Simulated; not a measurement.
# 1T-TaSSe bilayer (like faces together) in a perpendicular field, part 3 of 4

What dipole does a perpendicular field induce in the 1T-TaSSe bilayer (like faces together)? A positive field points along +c.

Plane-wave DFT, PBE-D3(BJ), built-in PAW.

So far. Step 8 (Atoms held, field 0.35 V/Å): The dipole is 0.219 e·Å.

### 9. Response, atoms held

This step: plane-wave DFT, PBE-D3(BJ), built-in PAW; response to a field along the normal, atoms held.

The dipoles give the slope, and the difference of two potentials shows where the field is screened.

Numbers from this step:

| Property | Result |
| --- | --- |
| equivalent conductor thickness p/(ε₀AE) | 11.38 Å |
| distance between the outer atoms | 9.224 Å |

Dipole of the cell against applied field:

```
applied field (V/Å)  dipole of the cell (e·Å)
             -0.200                    -0.126
             -0.100                   -0.0632
              0.000                   -4.4e-4
              0.100                    0.0623
              0.200                     0.125
              0.350                     0.219
```

Local field over the applied field, running mean. From the potentials at -0.1 and 0.1 V/Å; running mean over 2.5 Å. Local field over applied field against z:

```
z (Å)  local field over applied field
  4.5                           0.999
  5.0                           0.995
  5.5                           0.987
  6.0                           0.963
  6.5                           0.906
  7.0                           0.793
  7.5                           0.633
  8.0                           0.456
  8.5                           0.281
  9.0                           0.140
  9.5                          0.0649
 10.0                          0.0344
 10.5                          0.0220
 11.0                          0.0203
 11.5                          0.0185
 12.0                         0.00889
 12.5                         0.00665
 13.0                         0.00669
 13.5                         0.00719
 14.0                         0.00715
 14.5                         0.00713
 15.0                         0.00776
 15.5                          0.0143
 16.0                          0.0204
 16.5                          0.0199
 17.0                          0.0272
 17.5                          0.0476
 18.0                          0.0976
 18.5                           0.211
 19.0                           0.376
 19.5                           0.553
 20.0                           0.724
 20.5                           0.863
 21.0                           0.943
 21.5                           0.979
 22.0                           0.993
 22.5                           0.997
 23.0                           0.999
```

Electrons, planar mean, per unit field. The induced electron density by z:

```
z (Å)  induced electron density (e/Å³ per V/Å)
  4.5                                   6.2e-6
  5.0                                   2.0e-5
  5.5                                   5.9e-5
  6.0                                   1.7e-4
  6.5                                   4.7e-4
  7.0                                  0.00120
  7.5                                  0.00259
  8.0                                  0.00358
  8.5                                  0.00172
  9.0                                   7.6e-4
  9.5                                   7.1e-4
 10.0                                  -6.6e-4
 10.5                                  -7.1e-5
 11.0                                   2.6e-4
 11.5                                   1.9e-4
 12.0                                   1.2e-4
 12.5                                  -6.8e-5
 13.0                                  -1.5e-4
 13.5                                  -4.8e-5
 14.0                                   9.9e-5
 14.5                                   1.5e-4
 15.0                                  -3.7e-5
 15.5                                  -1.8e-4
 16.0                                   3.8e-6
 16.5                                  -6.5e-4
 17.0                                   9.3e-4
 17.5                                  -1.5e-4
 18.0                                  -7.6e-4
 18.5                                 -0.00102
 19.0                                 -0.00307
 19.5                                 -0.00326
 20.0                                 -0.00174
 20.5                                  -7.3e-4
 21.0                                  -2.7e-4
 21.5                                  -9.7e-5
 22.0                                  -3.3e-5
 22.5                                  -1.1e-5
 23.0                                  -3.4e-6
```

By hand: between -0.1 and 0.1 V/Å the dipole changes by 0.1254 e·Å, a slope of 0.6271 e·Å²/V. A perfect conductor of thickness t has p = ε₀AEt, so t = 180.95 × 0.6271 / 9.967 = 11.38 Å (e/ε₀ = 180.95 V·Å, A in Å²).

The induced dipole is that of a conductor 11.38 Å thick.

### 10. Field on, atoms free, field 0.1 V/Å

This step: plane-wave DFT, PBE-D3(BJ), built-in PAW.

Now the atoms may follow the field. A weak field makes forces of meV/Å to tens of meV/Å, so the force tolerance is set well below the usual one.

Contents of input.yaml:

```yaml
crystal:
  lattice:
    - [3.3925264227, 0.0, 0.0]
    - [-1.6962632114, 2.9380140651, 0.0]
    - [0.0, 0.0, 27.2242579041]
  atoms:
    - { symbol: Se, position: [0.6666666667, 0.3333333333, 0.3305875235] }
    - { symbol: Ta, position: [0.0, 0.0, 0.3932952063] }
    - { symbol: S, position: [0.3333333333, 0.6666666667, 0.4483273433] }
    - { symbol: Se, position: [0.0, 0.0, 0.6694124765] }
    - { symbol: Ta, position: [0.3333333333, 0.6666666667, 0.6067141861] }
    - { symbol: S, position: [0.6666666667, 0.3333333333, 0.5516133056] }
kpoints:
  mp_grid: { grid: [12, 12, 1] }
hamiltonian:
  xc: pbe
  dispersion: d3bj
scf:
  occupations: { method: fermi_dirac, width: 0.02585 }
  convergence: { dr2_threshold: 1.0e-10 }
efield:
  axis: 3
  dipole_correction: true
  ramp_position: 0.9596
  ramp_width: 0.0808
  amplitude: 0.1
relax:
  f_tol: 0.001
  max_steps: 60
output:
  write_potential: true
  write_density: true
  volumetric_format: npy
```

On the command line:

```console
$ dft run input.yaml --threads 4 --pin off --max-ram 12288MiB --backend cpu --events-out ev --progress --plain --runs-dir out
```

Numbers of over 12 decimals in the logs are rounded to 6 here.

Log:

```text
[...]
Crystal: 6 atoms, lattice volume = 271.352 Å³
Basis set: ecut = 420 eV, 5323 PW (Γ), exchange–correlation on 48×48×384 points (8 copies of the dense FFT grid, shifted against one another)
Bands: 42, of which v1, the nominal top of the filled ones, is band 35 counted from 1 (34 counted from 0)
Symmetry: 6 space group operations
[...]
k-points: 19 of 144 (time reversal used)
[...]
SCF iter   1: F=—  HF=-32615.222779 eV  |F-HF|=—  |Δ(HF+E_count)|=         —  Δρ=2.89e-2  dr2=3.13e0  ethr=3.10e-3  p=0.064 e·Å  D=4.27e-2 V/Å  ΔV_dip=-1.16 eV  dr2_dipole=5.73e-3  V_vac-E_F(+/−)=6.39/5.12 eV  ⟨swp⟩=8.5  Hψ=3427  notcnv=0
[...]
SCF iter  11: F=-32614.374818 eV  HF=-32614.374818 eV  |F-HF|=5.86e-10  |Δ(HF+E_count)|=   6.14e-9  Δρ=1.47e-7  dr2=5.69e-11  ethr=1.00e-12  p=0.062 e·Å  D=4.12e-2 V/Å  ΔV_dip=-1.12 eV  dr2_dipole=3.05e-12  V_vac-E_F(+/−)=5.21/3.90 eV  ⟨swp⟩=8.0  Hψ=4654  notcnv=0
SCF 1 converged in 11 iterations: F = -32614.374818 eV  dr2 = 5.69e-11
[...]
relax step   1: F+E_penalty+E_count = -32614.37481766 eV  Δ(F+E_penalty+E_count) = +0.000e0 eV  max|allowed force component| = 1.367e-2 eV/Å  Δτ_max = 0.0000 Å  (11 SCF iters, accepted)
[...]
SCF iter   7: F=-32614.374788 eV  HF=-32614.374788 eV  |F-HF|=7.42e-10  |Δ(HF+E_count)|=   4.59e-9  Δρ=1.40e-7  dr2=7.31e-11  ethr=1.00e-12  p=0.062 e·Å  D=4.11e-2 V/Å  ΔV_dip=-1.12 eV  dr2_dipole=5.23e-13  V_vac-E_F(+/−)=5.21/3.90 eV  ⟨swp⟩=6.5  Hψ=5034  notcnv=0
SCF 2 converged in 7 iterations: F = -32614.374788 eV  dr2 = 7.31e-11
relax step   2: F+E_penalty+E_count = -32614.37478799 eV  Δ(F+E_penalty+E_count) = +2.967e-5 eV  max|allowed force component| = 1.773e-2 eV/Å  Δτ_max = 0.0080 Å  (7 SCF iters, rejected (line search))
SCF iter   1: F=—  HF=-32614.374853 eV  |F-HF|=—  |Δ(HF+E_count)|=         —  Δρ=2.92e-4  dr2=2.53e-4  ethr=3.72e-6  p=0.062 e·Å  D=4.11e-2 V/Å  ΔV_dip=-1.12 eV  dr2_dipole=1.26e-6  V_vac-E_F(+/−)=5.21/3.90 eV  ⟨swp⟩=2.0  Hψ=1513  notcnv=0  defer=33
[...]
SCF iter   7: F=-32614.374834 eV  HF=-32614.374834 eV  |F-HF|=5.28e-10  |Δ(HF+E_count)|=   2.64e-9  Δρ=1.00e-7  dr2=3.76e-11  ethr=1.00e-12  p=0.062 e·Å  D=4.12e-2 V/Å  ΔV_dip=-1.12 eV  dr2_dipole=6.86e-13  V_vac-E_F(+/−)=5.21/3.90 eV  ⟨swp⟩=8.0  Hψ=4595  notcnv=0
SCF 3 converged in 7 iterations: F = -32614.374834 eV  dr2 = 3.76e-11
relax step   3: F+E_penalty+E_count = -32614.37483392 eV  Δ(F+E_penalty+E_count) = -1.627e-5 eV  max|allowed force component| = 1.026e-3 eV/Å  Δτ_max = 0.0023 Å  (7 SCF iters, accepted)
SCF iter   1: F=—  HF=-32614.374816 eV  |F-HF|=—  |Δ(HF+E_count)|=         —  Δρ=3.35e-5  dr2=2.93e-6  ethr=4.54e-8  p=0.062 e·Å  D=4.12e-2 V/Å  ΔV_dip=-1.12 eV  dr2_dipole=2.18e-8  V_vac-E_F(+/−)=5.21/3.90 eV  ⟨swp⟩=2.0  Hψ=1430  notcnv=0  defer=33
[...]
SCF iter   6: F=-32614.374834 eV  HF=-32614.374834 eV  |F-HF|=2.84e-10  |Δ(HF+E_count)|=  7.86e-10  Δρ=6.47e-8  dr2=1.85e-11  ethr=1.00e-12  p=0.062 e·Å  D=4.12e-2 V/Å  ΔV_dip=-1.12 eV  dr2_dipole=9.13e-14  V_vac-E_F(+/−)=5.21/3.90 eV  ⟨swp⟩=7.9  Hψ=4383  notcnv=0
SCF 4 converged in 6 iterations: F = -32614.374834 eV  dr2 = 1.85e-11
relax step   4: F+E_penalty+E_count = -32614.37483401 eV  Δ(F+E_penalty+E_count) = -8.900e-8 eV  max|allowed force component| = 5.382e-4 eV/Å  Δτ_max = 0.0006 Å  (6 SCF iters, accepted)
[...]
the band table was solved once a step of the walk had ended and its energy, with any forces and stress, was formed, with the checks that follow a solve (4330 applications of the Hamiltonian). They found nothing against the state; the energy, forces and stress were not computed again (output.eigenvalues in the input reference)
SCF converged after 6 iterations
Free energy (F): -32614.374834 eV
[...]
Internal energy: -32614.366517 eV  (E = F + TS)
E sigma→0 (E₀):  -32614.370676 eV
Entropy (-TS):   -0.008317 eV (-1.386 meV/atom)
Fermi energy:    2.621451 eV
Dipole field:    D = 0.041171 V/Å  (p = 0.061740 e·Å, saw-weighted, corrected)
Work function:   not extracted (applied field tilts the vacuum); planar V_es + V_field profile in the machine report
[...]
--- Forces (eV/Å), atoms counted from 1 ---
  atom   1  Se    -0.00000000    -0.00000000     0.00042680
  atom   2  Ta    -0.00000000     0.00000000    -0.00028557
  atom   3  S      0.00000000     0.00000000    -0.00053781
  atom   4  Se    -0.00000000    -0.00000000    -0.00045104
  atom   5  Ta    -0.00000000    -0.00000000     0.00036836
  atom   6  S      0.00000000     0.00000000     0.00048172
  max |Σ_I F_I| component: 2.45e-6 eV/Å
--- Band table (eV; the first three rows and the last of 19) ---
  k-point 0: bands = [... 31 lower, 2.3005, 2.3938, 2.3938, 2.6618, 2.7810, 2.7810, 2.8045, 2.8045, ... 3 higher]
  k-point 1: bands = [... 31 lower, 1.4529, 1.8056, 1.8877, 2.6509, 2.8585, 3.2318, 3.2819, 3.3307, ... 3 higher]
  k-point 2: bands = [... 31 lower, 0.8013, 1.2751, 1.3511, 2.4445, 2.5565, 3.5998, 3.8438, 3.9057, ... 3 higher]
  k-point 18: bands = [... 31 lower, -0.8861, -0.8473, -0.5547, 3.9526, 4.0018, 4.0235, 4.1446, 4.1672, ... 3 higher]
--- Relaxed structure (4 steps of the walk, 3 accepted, 0 SCFs on fresh bases) ---
  F+E_penalty+E_count = -32614.37483401 eV   max|allowed force component| = 5.382e-4 eV/Å
  atoms:
    - { symbol: Se, position: [0.666667, 0.333333, 0.330687] }
    - { symbol: Ta, position: [0, 0, 0.393360] }
    - { symbol: S, position: [0.333333, 0.666667, 0.448395] }
    - { symbol: Se, position: [0, 0, 0.669311] }
    - { symbol: Ta, position: [0.333333, 0.666667, 0.606650] }
    - { symbol: S, position: [0.666667, 0.333333, 0.551546] }
```

Wall time 13 s (4 threads of Intel Xeon Platinum 8375C at 2.90GHz (Ice Lake), shared host); peak memory 0.73 GiB.

No atom moved by 0.005 Å in the relaxation.

Numbers from this step:

```yaml
energy_at_zero_smearing: -32614.3707 eV
dipole_along_the_normal: 0.06174 e·Å
```

The relaxation took 4 steps and lowered the energy by 1.6e-5 eV; the largest force on the free atoms ends at 5.4e-4 eV/Å.

The dipole is 0.0617 e·Å.

### 11. Field on, atoms free, field -0.1 V/Å

The opposite sign, again from the field-free geometry; the difference of the two cancels what relaxes without a field.

input.yaml: that of step 10 with these lines changed.

```diff
@@ -25,3 +25,3 @@
   ramp_width: 0.0808
-  amplitude: 0.1
+  amplitude: -0.1
 relax:
```

Log:

```text
[...]
Crystal: 6 atoms, lattice volume = 271.352 Å³
Basis set: ecut = 420 eV, 5323 PW (Γ), exchange–correlation on 48×48×384 points (8 copies of the dense FFT grid, shifted against one another)
Bands: 42, of which v1, the nominal top of the filled ones, is band 35 counted from 1 (34 counted from 0)
Symmetry: 6 space group operations
[...]
F+E_penalty+E_count = -32614.37506499 eV   max|allowed force component| = 8.686e-4 eV/Å
  atoms:
    - { symbol: Se, position: [0.666667, 0.333333, 0.330694] }
    - { symbol: Ta, position: [0, 0, 0.393355] }
    - { symbol: S, position: [0.333333, 0.666667, 0.448388] }
    - { symbol: Se, position: [0, 0, 0.669319] }
    - { symbol: Ta, position: [0.333333, 0.666667, 0.606649] }
    - { symbol: S, position: [0.666667, 0.333333, 0.551546] }
[key lines of the parts left out:]
SCF converged after 7 iterations
Free energy (F): -32614.375065 eV
Fermi energy:    2.620961 eV
Dipole field:    D = -0.042713 V/Å  (p = -0.064051 e·Å, saw-weighted, corrected)
```

Wall time 11 s (4 threads); peak memory 0.72 GiB.

No atom moved by 0.005 Å in the relaxation.

This step gave:

```yaml
energy_at_zero_smearing: -32614.3709 eV
dipole_along_the_normal: -0.06405 e·Å
```

The relaxation took 3 steps and lowered the energy by 1.8e-5 eV; the largest force on the free atoms ends at 8.7e-4 eV/Å.

The dipole is -0.0641 e·Å.

### 12. Response, atoms relaxed

This step: plane-wave DFT, PBE-D3(BJ), built-in PAW; response to a field along the normal, atoms relaxed.

The same analysis on the two relaxed runs holds the ionic part too; their mesh is coarser, so small differences from the held value can come from that.

This step gave:

```
equivalent conductor thickness p/(ε₀AE) : 11.42 Å
distance between the outer atoms        : 9.219 Å
```

Dipole of the cell against applied field:

```
applied field (V/Å)  dipole of the cell (e·Å)
            -0.1000                   -0.0641
             0.1000                    0.0617
```

Local field over the applied field, running mean. From the potentials at -0.1 and 0.1 V/Å; running mean over 2.5 Å. The local field over applied field by z:

```
z (Å)  local field over applied field
    5                           0.995
    6                           0.963
    7                           0.790
    8                           0.459
    9                           0.148
   10                          0.0312
   11                          0.0106
   12                         0.00306
   13                        -0.00589
   14                         0.00150
   15                         0.00388
   16                          0.0136
   17                          0.0249
   18                           0.103
   19                           0.379
   20                           0.723
   21                           0.943
   22                           0.992
   23                           0.999
```

The induced electron density oscillates, so the rows of the table below give means over windows of 0.5 Å about each position, cut where the curve ends. Its maxima inside the range that stand out by 2 % of the span (Å: e/Å³ per V/Å): 7.94: 0.00386, 8.79: 0.00443, 9.64: -6.4e-4, 10.78: 6.6e-4, 12.90: 4.1e-4, 17.02: 0.00140, 18.01: 0.00324, 18.86: -0.00335. Its minima: 8.37: 0.00324, 9.22: -0.00284, 10.21: -0.00195, 12.34: 1.1e-4, 16.45: -6.9e-4, 17.58: 6.2e-4, 18.43: -0.00488, 19.28: -0.00389.

Electrons, planar mean, per unit field. Table of induced electron density by z; means over each step:

```
z (Å)  induced electron density (e/Å³ per V/Å)
  4.5                                   7.0e-6
  5.0                                   2.1e-5
  5.5                                   6.4e-5
  6.0                                   1.8e-4
  6.5                                   5.0e-4
  7.0                                  0.00124
  7.5                                  0.00266
  8.0                                  0.00370
  8.5                                  0.00364
  9.0                                   8.1e-4
  9.5                                 -0.00143
 10.0                                 -0.00148
 10.5                                  -5.5e-4
 11.0                                   5.2e-4
 11.5                                   3.1e-4
 12.0                                   2.0e-4
 12.5                                   1.9e-4
 13.0                                   3.5e-4
 13.5                                   1.2e-4
 14.0                                   1.4e-5
 14.5                                   2.2e-5
 15.0                                  -7.4e-5
 15.5                                  -2.7e-4
 16.0                                  -2.9e-4
 16.5                                  -3.6e-4
 17.0                                  0.00112
 17.5                                   8.9e-4
 18.0                                  0.00174
 18.5                                 -0.00384
 19.0                                 -0.00364
 19.5                                 -0.00334
 20.0                                 -0.00181
 20.5                                  -7.6e-4
 21.0                                  -2.9e-4
 21.5                                  -1.0e-4
 22.0                                  -3.6e-5
 22.5                                  -1.2e-5
 23.0                                  -4.4e-6
```

The induced dipole is that of a conductor 11.42 Å thick.

(Continued in part 4 of 4.)

[Logs are printed without paths, hosts, clocks, repeated set-up lines and the standing remarks that a program may print on its own settings, such as how far it seeks lower states.]

[Hosts, paths, dates, database ids (printed as entryN), source tags and the programs' standing remarks are cut or masked in the printed files.]

[Maps of the electrostatic potential energy from the program leave out the sawtooth potential of an applied field or a dipole correction, so their vacuum need not be flat; planar profiles and work functions include it.]
